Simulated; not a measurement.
# Random diamond-structure alloy of Si and Ge (64 atoms): cheaper and dearer calculations compared

Aim: see how far forces, energy, pressure and gap of random diamond-structure alloy of Si and Ge (64 atoms) move when the settings change, and what each change costs. A setting counts as converged where the r.m.s. difference of forces stays under 1 % of the r.m.s. force.

Method: Kohn-Sham DFT, PBE, PAW (set soft_2), plane waves.

Report form: the programs' logs are mostly left out.

### Step 1. Set-up

The cell holds 64 atoms: 33 Si and 31 Ge. Its edges and angles: a = 11.082 Å, b = 11.082 Å, c = 11.082 Å, α = 90.0°, β = 90.0°, γ = 90.0°. It derives from Si (diamond-structure) and Ge, repeated 2×2×2. Diamond-structure Si, 2 x 2 x 2 conventional cells, 31 of 64 Si sites given to Ge at random (x = 0.484), lattice by Vegard's rule (a = 5.541 Å); minimised with a classical potential.

What the set-up can't give: The host structure and its lattice constant were typed by rule, without a check against the phase diagram. Sampling is at Γ alone, for a cell whose shortest periodic width is 11 Å.

### Step 2. Plane-wave single point

The first run fixes the reference, at a cutoff of 420 eV.

The input, input.yaml:

```yaml
crystal:
  lattice:
    - [11.082, 0.0, 0.0]
    - [0.0, 11.082, 0.0]
    - [0.0, 0.0, 11.082]
  atoms:
    - { symbol: Si, position: [0.99986, 0.00077, 0.00114] }
    - { symbol: Si, position: [0.12467, 0.12414, 0.12452] }
    - { symbol: Si, position: [0.00099, 0.24667, 0.2473] }
    - { symbol: Ge, position: [0.12489, 0.3697, 0.37452] }
    - { symbol: Si, position: [0.2486, 0.00279, 0.25047] }
    - { symbol: Si, position: [0.37333, 0.12268, 0.3763] }
    - { symbol: Si, position: [0.24792, 0.25008, 0.00258] }
    - { symbol: Si, position: [0.37433, 0.37226, 0.12411] }
[... 52 atom lines left out ...]
    - { symbol: Si, position: [0.74993, 0.50009, 0.74725] }
    - { symbol: Ge, position: [0.87113, 0.6255, 0.87535] }
    - { symbol: Ge, position: [0.74636, 0.75136, 0.50028] }
    - { symbol: Ge, position: [0.87379, 0.87766, 0.627] }
kpoints:
  mp_grid: { grid: [1, 1, 1] }
hamiltonian:
  xc: pbe
scf:
  occupations: { method: gaussian, width: 0.025 }
output:
  forces: true
  stress: true
  populations: intrinsic
  dos:
    method: { smearing: { sigma: 0.08 } }
    de: 0.1
    projected: { site_lists: { Ge: [Ge], Si: [Si] } }
  eigenvalues: true
  write_density: true
  write_potential: true
  volumetric_format: npy
  elf: true
```

On the command line:

```console
$ dft run input.yaml --threads 4 --pin off --max-ram 8192MiB --backend cpu --events-out ev --progress --plain --runs-dir out
```

The job ended after 16 s (4 threads of Arm Neoverse V2, shared host; peak memory 1.6 GiB; 62 s of CPU time).

Numbers from this run:

```yaml
free_energy: -154117.0851 eV
free_energy_per_atom: -2408.0795 eV/atom
scf_cycles: 8
pressure: 2.899 GPa
r_m_s_force_component: 0.05693 eV/Å
longest_force: 0.1705 eV/Å
fermi_energy: 7.719 eV
spacing_of_highest_filled_and_lowest_empty_level: 0.4241 eV
```

The r.m.s. force component of 0.057 eV/Å and the pressure of 2.9 GPa set the scale for the differences below.

### Step 3. Dispersion D4

Semilocal functionals miss long-range dispersion, so a term for it is added. Such a term doesn't depend on the density, so the levels stay.

This step: Kohn-Sham DFT, PBE+D4, PAW (set soft_2), plane waves.

input.yaml, the sections that differ from step 2:

```yaml
hamiltonian:
  xc: pbe
  dispersion: d4
output:
  forces: true
  stress: true
  populations: intrinsic
  dos:
    method: { smearing: { sigma: 0.15 } }
    de: 0.1
    projected: { site_lists: { Ge: [Ge], Si: [Si] } }
  eigenvalues: true
# crystal, kpoints, scf: as in step 2
```

Run time: 15 s. Hardware: 4 threads; peak memory 1.6 GiB; 56 s of CPU time.

Forces differ from the reference by 2.3 meV/Å r.m.s., 4.1 % of their size; the pressure by -2.4 GPa.

### Step 4. Support functions low

With localised support functions most steps grow linearly with size, though the diagonalisation grows faster unless the density matrix is cut; this run measures error and cost at this size.

This step: Kohn-Sham DFT, PBE, PAW (set soft_2), localised support functions (low).

input.yaml, the sections that differ from step 3:

```yaml
hamiltonian:
  xc: pbe
scf:
  occupations: { method: gaussian, width: 0.025 }
  eigensolver: { kind: { support_functions: { accuracy: low } } }
  max_iter: 150
output:
  forces: true
  stress: true
  populations: true
  dos:
    method: { smearing: { sigma: 0.15 } }
    de: 0.1
    projected: { site_lists: { Ge: [Ge], Si: [Si] } }
  eigenvalues: true
# crystal, kpoints: as in step 3
```

Elapsed: 1.8 min, on 4 threads; peak memory 2.5 GiB.

The program notes that the band table was not solved further than the SCF left it and it switched symmetry off.

Keys that differ from the reference: support_functions.accuracy = "low" and scf.max_iter = 150.

Forces differ from the reference by 0.20 meV/Å r.m.s., 0.34 % of their size, within a tolerance of 1 %; the energy by -0.76 meV/atom. It took 1.8 min and 11 cycles; the reference's time can't be set against it, since the two runs asked for unlike analyses.

### Step 5. JTH PAW set (1080 eV)

Another set of potentials is tried, to see how much of the result hangs on them. Both sets freeze the same number of core electrons. Besides, the cutoff goes from 420 to 1080 eV.

This step: Kohn-Sham DFT, PBE, PAW (jth set), plane waves.

input.yaml, the sections that differ from step 4:

```yaml
hamiltonian:
  xc: pbe
  pseudopotentials: { kind: paw, source: jth }
scf:
  occupations: { method: gaussian, width: 0.025 }
output:
  forces: true
  stress: true
  populations: true
  dos:
    method: { smearing: { sigma: 0.1 } }
    de: 0.1
    projected: { site_lists: { Ge: [Ge], Si: [Si] } }
  eigenvalues: true
# crystal, kpoints: as in step 4
```

Elapsed: 66 s, on 4 threads; peak memory 7.4 GiB.

Notices of the run: radial quadrature taken.

Keys that differ from the reference: hamiltonian.pseudopotentials.kind = "paw" and hamiltonian.pseudopotentials.source = "jth".

Forces differ from the reference by 5.5 meV/Å r.m.s., 9.6 % of their size; the gap by +0.0069 eV. It took 66 s and 10 cycles; the reference's time can't be set against it, since the two runs asked for unlike analyses.

### Step 6. Cutoff 350 eV

The basis is cut, and this run measures the price in accuracy. It goes from 420 to 350 eV.

This step: Kohn-Sham DFT, PBE, PAW (set soft_2), plane waves.

input.yaml, the sections that differ from step 5:

```yaml
hamiltonian:
  xc: pbe
output:
  forces: true
  stress: true
  populations: intrinsic
  dos:
    method: { smearing: { sigma: 0.15 } }
    de: 0.1
    projected: { site_lists: { Ge: [Ge], Si: [Si] } }
  eigenvalues: true
basis:
  ecutwfc: "350 eV"
# crystal, kpoints, scf: as in step 5
```

Elapsed: 12 s, on 4 threads; peak memory 1.3 GiB; 44 s of CPU time.

The program notes that the cutoff lies under the one recommended for these potentials.

Forces differ from the reference by 0.41 meV/Å r.m.s., 0.72 % of their size, within a tolerance of 1 %; the energy by +6.4 meV/atom and the pressure by +0.030 GPa.

### Step 7. Another try, on a changed input

The input is spoilt on purpose; the run shows how that looks.

The input, input.yaml:

```yaml
crystal:
  lattice:
    - [11.082, 0.0, 0.0]
    - [0.0, 11.082, 0.0]
    - [0.0, 0.0, 11.082]
  atoms:
    - { symbol: Si, position: [0.99986, 0.00077, 0.00114] }
    - { symbol: Si, position: [0.12467, 0.12414, 0.12452] }
    - { symbol: Si, position: [0.00099, 0.24667, 0.2473] }
    - { symbol: Ge, position: [0.12489, 0.3697, 0.37452] }
    [... 54 atom lines left out ...]
    - { symbol: Ge, position: [0.50167, 0.75259, 0.74878] }
    - { symbol: Si, position: [0.62669, 0.87664, 0.87673] }
    - { symbol: Si, position: [0.74993, 0.50009, 0.74725] }
    - { symbol: Ge, position: [0.87113, 0.6255, 0.87535] }
    - { symbol: Ge, position: [0.74636, 0.75136, 0.50028] }
    - { symbol: Ge, position: [0.87379, 0.87766, 0.627] }
kpoints:
  mp_grid: { grid: [1, 1, 1] }
hamiltonian:
  xc: pbe
scf:
  occupations: { method: gaussian, width: 0.025 }
  max_iter: 80
output:
  forces: true
```

Run time: 3.1 min. Hardware: 4 threads; peak memory 1.6 GiB.

The SCF closed, but on a changed input, so its numbers are not taken as the system's.

The fault in the input: atoms that overlap (crystal.atoms[54].position = [0.75903364, 0.00089, 0.75421]). The fix is to restore the position.

### Step 8. All settings compared

Each row is set against the plane-wave reference (Kohn-Sham DFT, PBE, PAW (set soft_2), plane waves; r.m.s. force component 0.0569 eV/Å). Energies are set beside the reference only for runs with its functional, potentials and electron count. The program adds a Pulay correction for the finite basis to its stress, so pressure follows the cutoff otherwise than in a code without one. Times are for 4 threads of Arm Neoverse V2, shared host. The reference's time includes ELF and grids, which some other runs skip.

```csv
run,"Δ force, r.m.s. (meV/Å)",share of r.m.s. force (%),Δ energy (meV/atom),Δ pressure (GPa),Δ gap (eV),cycles,time,host memory (GiB)
reference,-,-,-,-,-,8,16 s,1.6
dispersion D4,2.33,4.09,-,-2.44,0,8,15 s,1.6
support functions low,0.196,0.344,-0.760,0.0064,-1.0e-4,11,1.8 min,2.5
JTH PAW set (1080 eV),5.46,9.58,-,0.0143,0.0069,10,66 s,7.4
cutoff 350 eV,0.407,0.716,6.44,0.0299,-5.0e-4,8,12 s,1.3
```

### Step 9. The reference in detail

The comparisons rest on this run, so its electronic structure is set out here.

Length of the force by element:

```csv
element,coordination,atoms,mean length of the force (eV/Å),spread,least,most
Ge,all,31,0.120,0.0324,0.0242,0.171
Si,all,33,0.0621,0.0237,0.0079,0.105
```

Intrinsic-atomic-orbital charges by element:

```csv
element,coordination,atoms,mean charge (e),spread,least,most
Ge,all,31,-0.0443,0.0207,-0.0929,9.0e-4
Si,all,33,0.0417,0.0195,-0.0031,0.0735
```

Charge against the make-up of the first shell:

```csv
Ge neighbours of Ge,atoms,mean charge (e)
0,1,-0.093
1,8,-0.067
2,13,-0.045
3,8,-0.021
4,1,0.001
```

States in the cell by windows of 1 eV, zero at the Fermi level; the larger projections on atomic orbitals stand beside the total:

```csv
from (eV),to (eV),total,Si p,Ge p,Si s,Ge s
-18,-13,0.0,0.0,0.0,0.0,0.0
-13,-12,2.0,0.0,0.0,0.9,1.1
-12,-11,12.0,1.6,1.6,3.4,5.4
-11,-10,32.0,4.4,4.2,11.0,12.1
-10,-9,0.0,0.0,0.0,0.0,0.0
-9,-8,36.0,7.0,6.2,11.5,11.1
-8,-7,8.0,2.8,2.6,1.4,1.0
-7,-6,19.0,5.5,4.1,4.4,4.8
-6,-5,5.0,1.3,1.5,1.9,0.4
-5,-4,47.6,23.3,17.4,3.6,3.0
-4,-3,24.4,10.6,12.7,0.6,0.3
-3,-2,23.8,12.9,10.7,0.0,0.0
-2,-1,40.2,18.9,20.9,0.0,0.0
-1,0,6.0,2.4,3.3,0.0,0.0
0,1,31.1,9.7,7.2,5.6,5.9
1,2,14.2,5.0,3.0,2.4,2.5
2,3,30.6,9.0,9.6,3.4,2.8
3,4,18.3,7.1,6.6,0.2,0.2
```

The curve was stored every 0.10 eV, coarse against its broadening of 0.08 eV, so these counts are rough.

Between -25 and -18 eV lie 310 more states.

The levels nearest the highest filled one (over half full), pooled over k-points and spins:

```csv
level less the highest filled one (eV),occupation
-1.24,2
-1.20,2
-1.15,2
-0.0222,2
-0.0072,2
0,2
0.424,0
0.558,0
0.572,0
0.660,0
0.689,0
0.786,0
```

Valence density in the ac plane at fractional y = 0.001, with atoms of Si and Ge within 0.2 Å of it. It is the smooth field of the valence electrons, not physical close to the nuclei.

Values in e/Å³, 13 rows by 16 columns, each cell a mean:
```
 0  0  0  0  0  0  0  0  0  0  0  0  0  0  0  0
 0  0  0  0  0  0  0  0  0  0  0  0  0  0  0  0
 0  0  0  3  5  0  0  0  0  0  0  0  0  0  0  0
 0  0  0  7 13  1  0  0  0  0  0  0  0  0  0  0
 0  0  0  0  0  0  0  0  0  0  0  0  0  0  0  0
 2  0  0  0  0  0  0  0  0  0  0  0  0  0  0  1
18  1  0  0  0  0  0  0  0  0  0  0  0  0  0  7
 1  0  0  0  0  0  0  0  0  0  0  0  0  0  0  0
 0  0  0  0  0  0  0  0  0  0  0  0  0  0  0  0
 0  0  0  0  0  0  0  0  0  0  0  0  0  0  0  0
 0  0  0  0  0  0  0  0  0  0  0  0  0  0  0  0
 0  0  0  0  0  0  0  0  0  0  0  0  0  0  0  0
 0  0  0  0  0  0  0  0  0  0  0  0  0  0  0  0
```
Columns run along a (11.1 Å), rows up along c (11.1 Å). Atoms in or near the plane, at fractional coordinates: Si at (0.00, 0.00), Si at (0.25, 0.25), Ge at (0.00, 0.50), Ge at (0.25, 0.75), Si at (0.50, 0.00), Si at (0.75, 0.25), Si at (0.50, 0.50), Si at (0.75, 0.75).

ELF in the ac plane at fractional y = 0.001, with atoms of Si and Ge within 0.2 Å of it. It is the smooth field of the valence electrons, not physical close to the nuclei.

Ten even steps from '_' (0.01) to '@' (0.80), each cell a mean:
```
--++%%%%==..________..==##%%**--==**%%**--__________::**%%##==
##@@@@%%++::..____..::++##@@@@####@@@@##--::......::==##@@@@%%
**####**++++====--====++**####**######**++++++==++++++**######
::::--==**##**++++**##**==--::::::--==++%%@@%%##%%@@%%**==--::
____..==****==::::==****--..________::++@@@@**==**@@@@**::..__
____..--++==::____::==++--__________..++%%##--==--**%%++::____
____..--**++::____::++**--..________::++%%%%++--++%%%%++::____
__..::==####++====++##**==::..____..--++%%@@%%##%%@@%%++--....
--====++**##**++++******++++==--====++++**##******##**++======
++**####++----::::::--++##%%%%##%%%%%%**==--::::::--==++####++
::--++**++::________::++%%@@%%++**@@@@**--..______..--++**++--
__..==++==..________..==####====--**%%**::__________::++++--__
__::==**==..________..++%%%%++--==##%%**::__________::++++==..
==++**##++::........::++%%@@@@####@@@@##--::..__....--++##**==
++******++++++====++++++##%%######%%##**++++======++++++****++
::::--==**%%@@%%%%%%%%##++==--::::--==++%%@@%%##%%%%##++----::
____..==##@@%%++++%%@@##==..______..::++%%@@##++##@@%%++::..__
______--**%%++==--++%%**--__________..++%%##--==--##%%++..____
____..--##%%**--==**%%##--..________::++%%%%++--==##%%++::____
__..::==##@@@@####@@@@##==::..__....--++%%@@%%##%%@@%%**--....
==++++++**####****####**++====--====++++**####**######++++++==
##%%@@##++==--::::----++**%%%%##%%%%%%**==--::::::--==**%%@@%%
++##@@%%++::________::==##@@%%++**@@@@##--..______..--##@@@@**
====####==..________..--####====--**%%**::__________::**%%**--
```
Columns run along a (11.1 Å), rows up along c (11.1 Å). Atoms in or near the plane, at fractional coordinates: Si at (0.00, 0.00), Si at (0.25, 0.25), Ge at (0.00, 0.50), Ge at (0.25, 0.75), Si at (0.50, 0.00), Si at (0.75, 0.25), Si at (0.50, 0.50), Si at (0.75, 0.75).

Mean intrinsic-atomic-orbital charges: Ge -0.04, Si +0.04 e. Charges this small depend on the projection, at times even in sign. The charge on Ge changes by +0.023 e for each Ge neighbour that takes the place of another kind, on average. The largest share in the top eV of filled states is Ge p (58 % of the projected weight), and in the lowest eV of empty states Si p (34 % of the projected weight).

### Step 10. Local order

Bonds and neighbours are counted at the geometry of the runs.

Density 3.88 g/cm³, 21.27 Å³ an atom.

g(r), total and by pair (bins of 0.2 Å):

```csv
r (Å),total,Si-Si,Si-Ge,Ge-Ge
2.30,3.04,6.15,2.81,0.00
2.50,2.83,0.00,2.88,5.95
2.70,0.00,0.00,0.00,0.00
2.90,0.00,0.00,0.00,0.00
3.10,0.00,0.00,0.00,0.00
3.30,0.00,0.00,0.00,0.00
3.50,0.00,0.00,0.00,0.00
3.70,0.00,0.00,0.00,0.00
3.90,6.62,6.11,7.18,6.00
4.10,0.00,0.00,0.00,0.00
4.30,0.00,0.00,0.00,0.00
4.50,2.74,2.72,2.69,2.87
4.70,2.07,2.18,2.02,2.05
4.90,0.00,0.00,0.00,0.00
5.10,0.00,0.00,0.00,0.00
5.30,0.00,0.00,0.00,0.00
5.50,1.60,1.56,1.62,1.61
5.70,0.05,0.06,0.07,0.00
5.90,0.38,0.25,0.40,0.47
6.10,2.41,2.50,2.42,2.28
6.30,0.00,0.00,0.00,0.00
6.50,0.00,0.00,0.00,0.00
6.70,2.98,2.93,3.11,2.73
6.90,1.44,1.18,1.62,1.33
7.10,1.42,1.33,1.47,1.43
7.30,1.20,1.27,1.16,1.19
7.50,0.00,0.00,0.00,0.00
7.70,0.21,0.30,0.11,0.32
```

Bonds by pair of elements; cutoffs follow the first minimum of g(r), held within bounds set by covalent radii, and pairs that aren't listed don't count as bonded:

```csv
pair A-B,cutoff (Å),bonds,mean length (Å),spread (Å),shortest (Å),B about A,A about B
Si-Si,2.77,35,2.37,0.006,2.35,2.12,2.12
Si-Ge,2.83,62,2.40,0.007,2.39,1.88,2
Ge-Ge,2.83,31,2.43,0.006,2.42,2,2
```

How many atoms have how many bonded neighbours:

```csv
element,mean,4
Ge,4,31
Si,4,33
```

Bond angles (no mean is given where the spread exceeds 20°):

```csv
angle,count,mean (°),spread (°)
Ge-Si-Si,108,110,0.9
Ge-Ge-Si,100,109,0.8
Si-Si-Si,51,110,1
Ge-Ge-Ge,43,109,0.7
Si-Ge-Si,43,110,0.9
```

Rings of the network by King's shortest-path rule, up to 12 atoms, one path for each pair of neighbours; H, halogens, alkali and alkaline-earth atoms are left out, and the last column divides by all other atoms, bonded or not:

```csv
ring size (atoms),rings,per network atom
6,128,2
```

By these cutoffs all Ge atoms have 4 and all Si atoms have 4 bonded neighbours. The Ge-Si-Si angle averages 110° with a spread of 0.9°. All rings counted have 6 atoms.

Local excerpt of 17 atoms (numbers count through the whole input) about Ge22, picked at random; x, y, z are measured from there.

```csv
atom,x,y,z,distance (Å),bonds,intrinsic-atomic-orbital charge (e),Fx,Fy,Fz (eV/Å)
Ge22,0.00,0.00,0.00,0.00,4,-0.02,-0.047,0.070,0.063
Si31,-1.38,1.40,1.37,2.40,4,0.04,0.049,0.052,-0.023
Ge51,1.41,1.38,-1.41,2.43,4,-0.05,0.131,0.028,0.007
Ge57,1.41,-1.41,1.38,2.43,4,-0.05,0.135,0.003,0.036
Ge21,-1.37,-1.43,-1.41,2.43,4,-0.02,0.053,-0.063,-0.061
Si32,0.00,2.76,2.72,3.87,4,0.05,-0.018,-0.016,-0.088
Si20,-2.74,2.77,-0.02,3.89,4,0.05,0.035,0.027,0.007
Ge26,-2.74,-0.02,2.76,3.89,4,-0.04,0.111,0.002,0.027
Si52,2.76,2.79,-0.02,3.93,4,0.04,-0.004,0.000,-0.033
Si58,2.78,-0.03,2.78,3.93,4,0.06,0.058,-0.058,-0.001
Ge16,-0.04,-2.81,2.75,3.93,4,-0.05,-0.144,-0.014,-0.014
Ge18,-2.76,0.00,-2.81,3.94,4,-0.02,0.088,0.070,-0.096
Ge24,-0.02,2.78,-2.80,3.94,4,-0.07,-0.046,0.036,-0.084
Si50,2.80,-0.01,-2.78,3.95,4,0.04,0.026,0.002,0.036
Si36,2.79,-2.80,-0.02,3.95,4,0.05,0.030,0.055,0.017
Si8,-0.01,-2.82,-2.79,3.97,4,0.07,-0.069,-0.001,0.002
Ge4,-2.78,-2.85,-0.02,3.98,4,-0.04,0.021,-0.168,-0.016
```

The column of bonds counts only the pairs Si-Si within 2.77 Å, Si-Ge within 2.83 Å, Ge-Ge within 2.83 Å; other neighbours, such as metal atoms beside each other in a compound, aren't counted, and periodic images can show an atom twice.

### Step 11. Summary of results

```yaml
free_energy_per_atom: -2408.0795 eV/atom
density: 3.878 g/cm³
pressure: 2.899 GPa
r_m_s_force_component: 0.05693 eV/Å
spacing_of_highest_filled_and_lowest_empty_level: 0.4241 eV
wall_time_of_the_6_dft_runs: 6.7 min
```

**Reading.** No finished run tests a higher cutoff or a denser k-mesh on its own, so convergence there is open. Of the numerical variants, support functions low (0.34 %) and cutoff 350 eV (0.72 %) stay within 1 % of the reference. Among the changes of functional, dispersion, potentials or spin set against this reference, JTH PAW set (1080 eV) moves the forces most, by 5.5 meV/Å r.m.s. (9.6 %). At 64 atoms the run with support functions low takes roughly 6.7 times the time of plane waves (whose run also made extra analyses, so the like-for-like ratio is larger), in 11 SCF cycles against 8. Differences between support functions and plane waves include what basis error the plane-wave run still has.

Between filled and empty levels lie 0.424 eV at Γ alone; the mesh holds the band edges only if they fold onto it, so the gap at this level can be narrower or closed, while semilocal functionals tend to narrow gaps against experiment. With the cutoffs above, all Ge atoms have 4 and all Si atoms have 4 bonded neighbours.

**Limits.** The pressure of 2.9 GPa says that the cell would expand at this level of theory.

[Logs are printed without paths, hosts, clocks, repeated set-up lines and the standing remarks that a program may print on its own settings, such as how far it seeks lower states.]

[Hosts, paths, dates, database ids (printed as entryN), source tags and the programs' standing remarks are cut or masked in the printed files.]
